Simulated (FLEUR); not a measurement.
**Magnetic state of Co3Sn2S2 from several starts**

Wanted: the moments of Co3Sn2S2 and the energy of each order that was tried.

Main program and level: FLEUR MaX-R8.1; LDA (VWN); all-electron FLAPW, Dirac cores, scalar-relativistic bands.

### Step 1. The starting structure

The structure is trigonal, space group R-3m (No. 166). Conventional cell: a = 5.357 Å, b = 5.357 Å, c = 13.127 Å, α = 90.00°, β = 90.00°, γ = 120.00°. Nearest to Co lie 2 S at 2.17 Å. Nearest to Sn lie 6 Co at 2.68 Å and 2 S at 2.85 Å. Sn has 6 Co at 2.68 Å and 6 S at 3.16 Å nearest. Nearest to S lie 3 Co at 2.17 Å and 4 Sn at 2.85 to 3.16 Å. Farther neighbours and most contacts between anions are not listed.

As a file:

```cif
data_structure
_symmetry_space_group_name_H-M 'P 1'
_symmetry_Int_Tables_number 1
_cell_length_a 5.3586
_cell_length_b 5.3586
_cell_length_c 5.3586
_cell_angle_alpha 59.985
_cell_angle_beta 59.985
_cell_angle_gamma 59.985
_cell_volume 108.77
loop_
_atom_site_label
_atom_site_type_symbol
_atom_site_fract_x
_atom_site_fract_y
_atom_site_fract_z
_atom_site_occupancy
Co1 Co 0.00000 0.00000 0.50000 1
Co2 Co 0.50000 0.00000 0.00000 1
Co3 Co 0.00000 0.50000 0.00000 1
Sn4 Sn 0.50000 0.50000 0.50000 1
Sn5 Sn 0.00000 0.00000 0.00000 1
S6 S 0.28300 0.28300 0.28300 1
S7 S 0.71700 0.71700 0.71700 1
```

### Step 2. Start 1: ferro +++

The parallel start comes first: it shows whether parallel moments hold.

inpgen writes inp.xml from crystal.txt; cutoffs, mixing, functional, smearing and local orbitals are then set in the file. The k list default-1 (kpts.xml, not shown) is a Γ-centred 6×6×6 mesh; where the ranks do not divide the number of points, some are split in two of half the weight.

Contents of inp.xml:

```
<?xml version="1.0" encoding="UTF-8" standalone="no"?>
<fleurInput fleurInputVersion="0.39">
   <comment>
      Co3Sn2S2
   </comment>
   <calculationSetup>
      <cutoffs Kmax="4.4" Gmax="13.2" GmaxXC="13.2" numbands="0"/>
      <scfLoop itmax="90" minDistance="0.00002" maxIterBroyd="15" imix="Anderson" alpha="0.05" precondParam="0.0" spinf="2.0" sdNocoIR="T"/>
      <coreElectrons ctail="T" frcor="F" kcrel="0" coretail_lmax="0"/>
      <xcFunctional name="vwn" relativisticCorrections="F"/>
      <magnetism jspins="2"/>
      <soc l_soc="F" theta="0.0" phi="0.0" spav="F"/>
      <expertModes spex="0" secvar="F"/>
      <geometryOptimization l_f="F" forcealpha="1.0" forcemix="BFGS" epsdisp="0.00001" epsforce="0.00001"/>
      <ldaU l_linMix="F" mixParam="0.05" spinf="1.0"/>
   </calculationSetup>
   <cell>
      <bzIntegration valenceElectrons="91.0" mode="hist" fermiSmearingEnergy="0.00183747">
         <kPointListSelection listName="default-1"/>
         <xi:include xmlns:xi="http://www.w3.org/2001/XInclude" href="kpts.xml"> </xi:include>
      </bzIntegration>
      <xi:include xmlns:xi="http://www.w3.org/2001/XInclude" href="sym.xml"> </xi:include>
      <bulkLattice scale="1.0">
         <bravaisMatrix>
            <row-1>    5.0619999213542934     2.9225470171889110     8.2690635760435764</row-1>
            <row-2>   -5.0619999213542934     2.9225470171889110     8.2690635760435764</row-2>
            <row-3>    0.0000000000000000    -5.8450940344912050     8.2690635759868840</row-3>
         </bravaisMatrix>
      </bulkLattice>
   </cell>
   <atomSpecies>
      <species name="Cobalt (Co2.000" element="Co" atomicNumber="27">
         <mtSphere radius="2.42" gridPoints="801" logIncrement="0.015"/>
         <atomicCutoffs lmax="10" lnonsphr="8"/>
         <electronConfig flipSpins="F">
            <coreConfig>(1s1/2) (2s1/2) (2p1/2) (2p3/2)</coreConfig>
            <valenceConfig>(3s1/2) (3p1/2) (3p3/2) (4s1/2) (3d3/2) (3d5/2)</valenceConfig>
            <stateOccupation state="(3d3/2)" spinUp="1.5" spinDown="1.3"/>
            <stateOccupation state="(3d5/2)" spinUp="3.0" spinDown="1.2"/>
         </electronConfig>
         <energyParameters s="4" p="4" d="3" f="4"/>
         <lo type="SCLO" l="0" n="3" eDeriv="0"/>
         <lo type="SCLO" l="1" n="3" eDeriv="0"/>
      </species>
      <species name="Tin (Sn)" element="Sn" atomicNumber="50">
         <mtSphere radius="2.51" gridPoints="829" logIncrement="0.016"/>
         <atomicCutoffs lmax="10" lnonsphr="8"/>
         <electronConfig flipSpins="F">
            <coreConfig>(1s1/2) (2s1/2) (2p1/2) (2p3/2) (3s1/2) (3p1/2) (3p3/2) (4s1/2) (3d3/2) (3d5/2) (4p1/2) (4p3/2)</coreConfig>
            <valenceConfig>(5s1/2) (4d3/2) (4d5/2) (5p1/2) (5p3/2)</valenceConfig>
            <stateOccupation state="(5p1/2)" spinUp="0.333333" spinDown="0.333333"/>
            <stateOccupation state="(5p3/2)" spinUp="0.666667" spinDown="0.666667"/>
         </electronConfig>
         <energyParameters s="5" p="5" d="5" f="4"/>
         <lo type="SCLO" l="2" n="4" eDeriv="0"/>
      </species>
      <species name="Sulfur (S)" element="S" atomicNumber="16">
         <mtSphere radius="1.58" gridPoints="523" logIncrement="0.022"/>
         <atomicCutoffs lmax="6" lnonsphr="4"/>
         <electronConfig flipSpins="F">
            <coreConfig>(1s1/2) (2s1/2) (2p1/2) (2p3/2)</coreConfig>
            <valenceConfig>(3s1/2) (3p1/2) (3p3/2)</valenceConfig>
            <stateOccupation state="(3p1/2)" spinUp="0.666667" spinDown="0.666667"/>
            <stateOccupation state="(3p3/2)" spinUp="1.333333" spinDown="1.333333"/>
         </electronConfig>
         <energyParameters s="3" p="3" d="3" f="4"/>
      </species>
   </atomSpecies>
   <atomGroups>
      <atomGroup species="Cobalt (Co2.000">
         <relPos label="                   1">.0000000000 .0000000000 1.000/2.000</relPos>
         <relPos label="                   2">1.000/2.000 .0000000000 .0000000000</relPos>
         <relPos label="                   3">.0000000000 1.000/2.000 .0000000000</relPos>
         <force calculate="T" relaxXYZ="TTT"/>
      </atomGroup>
      <atomGroup species="Tin (Sn)">
         <relPos label="                   4">1.000/2.000 1.000/2.000 1.000/2.000</relPos>
         <force calculate="T" relaxXYZ="TTT"/>
      </atomGroup>
      <atomGroup species="Tin (Sn)">
         <relPos label="                   5">.0000000000 .0000000000 .0000000000</relPos>
         <force calculate="T" relaxXYZ="TTT"/>
      </atomGroup>
      <atomGroup species="Sulfur (S)">
         <relPos label="                   6">.2830000000 .2830000000 .2830000000</relPos>
         <relPos label="                   7">-.2830000000 -.2830000000 -.2830000000</relPos>
         <force calculate="T" relaxXYZ="TTT"/>
      </atomGroup>
   </atomGroups>
   <output dos="F" band="F" slice="F">
      <bandDOS minEnergy="-.5*Htr" maxEnergy="0.5*Htr" sigma="0.015" storeEVData="T"/>
      <plotting iplot="0" polar="F">
         <plot TwoD="T" vec1="  1.0  0.0  0.0" vec2="  0.0  1.0  0.0" vec3="  0.0  0.0  1.0" zero="  0.0  0.0  0.0" file="plot"/>
      </plotting>
      <moessbauerParams electricFieldGradient="F" isomerShift="F" coreHyperfine="F" valenceHyperfine="F"/>
   </output>
</fleurInput>
```

Contents of crystal.txt:

```
Co3Sn2S2
&input film=F cartesian=F /
2.67869500001  1.54654527931  4.37580000001
-2.67869500001  1.54654527931  4.37580000001
0.00000000000  -3.09309055868  4.37579999998
1.8897261246
1.0 1.0 1.0

7
27 0.00000000000  0.00000000000  0.50000000000 : 2.000
27 0.50000000000  0.00000000000  0.00000000000 : 2.000
27 0.00000000000  0.50000000000  0.00000000000 : 2.000
50 0.50000000000  0.50000000000  0.50000000000
50 0.00000000000  0.00000000000  0.00000000000
16 0.28300000000  0.28300000000  0.28300000000
16 0.71700000000  0.71700000000  0.71700000000

&kpt div1=6 div2=6 div3=6 gamma=T /
```

On the command line:

```bash
$ OMP_NUM_THREADS=1 inpgen -f crystal.txt > inpgen.log  # inp.xml is then edited as shown
$ OMP_NUM_THREADS=1 mpirun -n 4 fleur_MPI > fleur.log
```

The program printed:

```text
Welcome to FLEUR        (www.flapw.de)
      MaX-Release 8.1          (www.max-centre.eu)

 ========== k-point set info ==========
 Selected k-point list: default-1
 k-point list type: mesh
 6 x 6 x 6
 Number of k points: 32

 ------------Calculation Setup---------------------------
 Number of MPI-tasks      :            4
 Number of PE/node        :            4
 Number of OMP-threads    :            1
 k-points in parallel     :            4
 pe's per k-point         :            1
 No of k-point loops      :            8
 Eigenvalue solver        :       lapack
 Number of basis functions:         1137
 Approximate size of matrices (H+S) per k-point:         0.019 GB
 --------------------------------------------------------
 Iteration:     1   Distance:      27.73590968 me/bohr^3
 Iteration:     2   Distance:      24.15531268 me/bohr^3
 Iteration:     3   Distance:      16.27500649 me/bohr^3
 Iteration:     4   Distance:      17.53977959 me/bohr^3
 Iteration:     5   Distance:      11.05198608 me/bohr^3
 Iteration:     6   Distance:      11.12648472 me/bohr^3
 Iteration:     7   Distance:       6.30534655 me/bohr^3
 Iteration:     8   Distance:       6.48119039 me/bohr^3
 Iteration:     9   Distance:       3.44576451 me/bohr^3
 Iteration:    10   Distance:       4.37071900 me/bohr^3
[... 17 iterations left out ...]
 Iteration:    28   Distance:       0.00304371 me/bohr^3
 Iteration:    29   Distance:       0.00067935 me/bohr^3
 Iteration:    30   Distance:       0.00067056 me/bohr^3
 Iteration:    31   Distance:       0.00061901 me/bohr^3
 Iteration:    32   Distance:       0.00048827 me/bohr^3
 Iteration:    33   Distance:       0.00027191 me/bohr^3
 Iteration:    34   Distance:       0.00011973 me/bohr^3
 Iteration:    35   Distance:       0.00005145 me/bohr^3
 Iteration:    36   Distance:       0.00004480 me/bohr^3
 Iteration:    37   Distance:       0.00001196 me/bohr^3

 ********************************************************************
 Run finished successfully
 Stop message:
   all done
 ********************************************************************

--- out.xml (last complete iteration) ---
<iteration numberForCurrentRun="   37" overallNumber="   37">
         [... left out ...]
         <bandgap value="0.0061547239" units="eV"/>
         <sumValenceSingleParticleEnergies value="-49.6362350469" units="Htr"/>
         <FermiEnergy value="0.3553656665" units="Htr"/>
         <valenceDensity>
            <mtCharges spin="1">
               <mtCharge atomType="1" total="8.4431971" s="1.2149570" p="3.2769714" d="3.9196432" f="0.0240506"/>
               <mtCharge atomType="2" total="5.9849314" s="0.5470151" p="0.4345935" d="4.9823752" f="0.0169277"/>
               <mtCharge atomType="3" total="5.9692393" s="0.5408934" p="0.4283872" d="4.9797300" f="0.0163700"/>
               <mtCharge atomType="4" total="1.1938015" s="0.4563302" p="0.7132543" d="0.0229043" f="0.0011549"/>
            </mtCharges>
            <mtCharges spin="2">
               <mtCharge atomType="1" total="8.1820397" s="1.2146941" p="3.2804537" d="3.6556194" f="0.0237078"/>
               <mtCharge atomType="2" total="5.9879418" s="0.5346948" p="0.4483902" d="4.9838697" f="0.0170311"/>
               <mtCharge atomType="3" total="5.9768745" s="0.5354645" p="0.4393850" d="4.9814843" f="0.0167067"/>
               <mtCharge atomType="4" total="1.1879372" s="0.4566806" p="0.7068641" d="0.0230829" f="0.0011579"/>
            </mtCharges>
            <spinDependentCharge spin="1" total="45.8857557" interstitial="6.2143906" mtSpheres="39.6713652"/>
            <spinDependentCharge spin="2" total="45.1142443" interstitial="6.2274344" mtSpheres="38.8868099"/>
            <totalCharge value="91.0000000000"/>
         </valenceDensity>
         [... left out ...]
         <allElectronCharges>
            <spinDependentCharge spin="1" total="106.8857557" interstitial="6.2207889" mtSpheres="100.6649668"/>
            <spinDependentCharge spin="2" total="106.1142443" interstitial="6.2338327" mtSpheres="99.8804115"/>
            <totalCharge value="212.9999999493"/>
         </allElectronCharges>
         <magneticMomentsInMTSpheres units="muBohr">
            <globalMagMoment atomType="1" vec="0.00000   0.00000   0.26116"/>
            <localMagMoment atomType="1" vec="0.00000   0.00000   0.26116"/>
            <globalMagMoment atomType="2" vec="0.00000   0.00000  -0.00301"/>
            <localMagMoment atomType="2" vec="0.00000   0.00000  -0.00301"/>
            <globalMagMoment atomType="3" vec="0.00000   0.00000  -0.00763"/>
            <localMagMoment atomType="3" vec="0.00000   0.00000  -0.00763"/>
            <globalMagMoment atomType="4" vec="0.00000   0.00000   0.00586"/>
            <localMagMoment atomType="4" vec="0.00000   0.00000   0.00586"/>
         </magneticMomentsInMTSpheres>
         <moessbauerParams unitsHFF="kG" unitsIS="e/bohr^3" unitsEFG="Htr/bohr^2">
         </moessbauerParams>
         <totalEnergy value="   -17317.3128876656" units="Htr">
            <sumOfEigenvalues value="   -10284.2837046530">
               <coreElectrons value="-10234.6474696061"/>
               <valenceElectrons value="-49.6362350469"/>
            </sumOfEigenvalues>
            <densityCoulombPotentialIntegral value="-27597.0368628768"/>
            <densityEffectivePotentialIntegral value="-28313.9552941561"/>
            <chargeDenXCDenIntegral value="-541.0907689522"/>
            <FockExchangeEnergyValence value="0.0000000000"/>
            <FockExchangeEnergyCore value="0.0000000000"/>
            <atomTypeDependentContributions atomType="1">
               <electronNucleiInteractionDifferentMTs value="5011.6450584265"/>
               <MadelungTerm value="-19.6338754390"/>
            </atomTypeDependentContributions>
            <atomTypeDependentContributions atomType="2">
               <electronNucleiInteractionDifferentMTs value="7481.4250571912"/>
               <MadelungTerm value="-27.3648682859"/>
            </atomTypeDependentContributions>
            <atomTypeDependentContributions atomType="3">
               <electronNucleiInteractionDifferentMTs value="7481.0827070502"/>
               <MadelungTerm value="-27.5960195009"/>
            </atomTypeDependentContributions>
            <atomTypeDependentContributions atomType="4">
               <electronNucleiInteractionDifferentMTs value="924.5933586602"/>
               <MadelungTerm value="-34.0343322242"/>
            </atomTypeDependentContributions>
            <tkbTimesEntropy value="0.0012653568"/>
            <freeEnergy value="-17317.3141530224"/>
            <extrapolationTo0K value="-17317.3135203440"/>
         </totalEnergy>
         <densityConvergence units="me/bohr^3">
            <chargeDensity spin="1" distance="0.0000080380"/>
            <chargeDensity spin="2" distance="0.0000076313"/>
            <overallChargeDensity distance="0.0000119595"/>
            <spinDensity distance="0.0000101322"/>
         </densityConvergence>
      </iteration>
```

It took 7.7 min on 4 MPI ranks of Intel Xeon 6975P-C (Granite Rapids), shared host; peak memory 0.64 GiB.

Spin moment in the muffin-tin sphere by atom:

```tsv
atom	spin moment in the muffin-tin sphere (μB)
Co1	0.261
Co2	0.261
Co3	0.261
Sn4	-0.003
Sn5	-0.008
S6	0.006
S7	0.006
```

Numbers from this step:

```yaml
free_energy: -471228.1242 eV
program_s_band_gap_on_this_mesh_in_a_metal_only_a_level_spacing: 0.006155 eV
magnetization: 0.7715 μB
final_state: ferromagnetic
```

After 37 cycles the largest moment stands at 0.261 μB.

(Continued in part 2 of 3.)

[Logs and program files are shortened in this print: banners, set-up blocks, solver, clock and traceback lines can be left out without a mark of their own.]

[Logs are printed without paths, hosts, clocks, repeated set-up lines and the standing remarks that a program may print on its own settings, such as how far it seeks lower states.]

[Hosts, paths, dates, database ids (printed as entryN), source tags and the programs' standing remarks are cut or masked in the printed files.]

[Where a cell is said to come from a database of computed structures, the database is the Materials Project.]
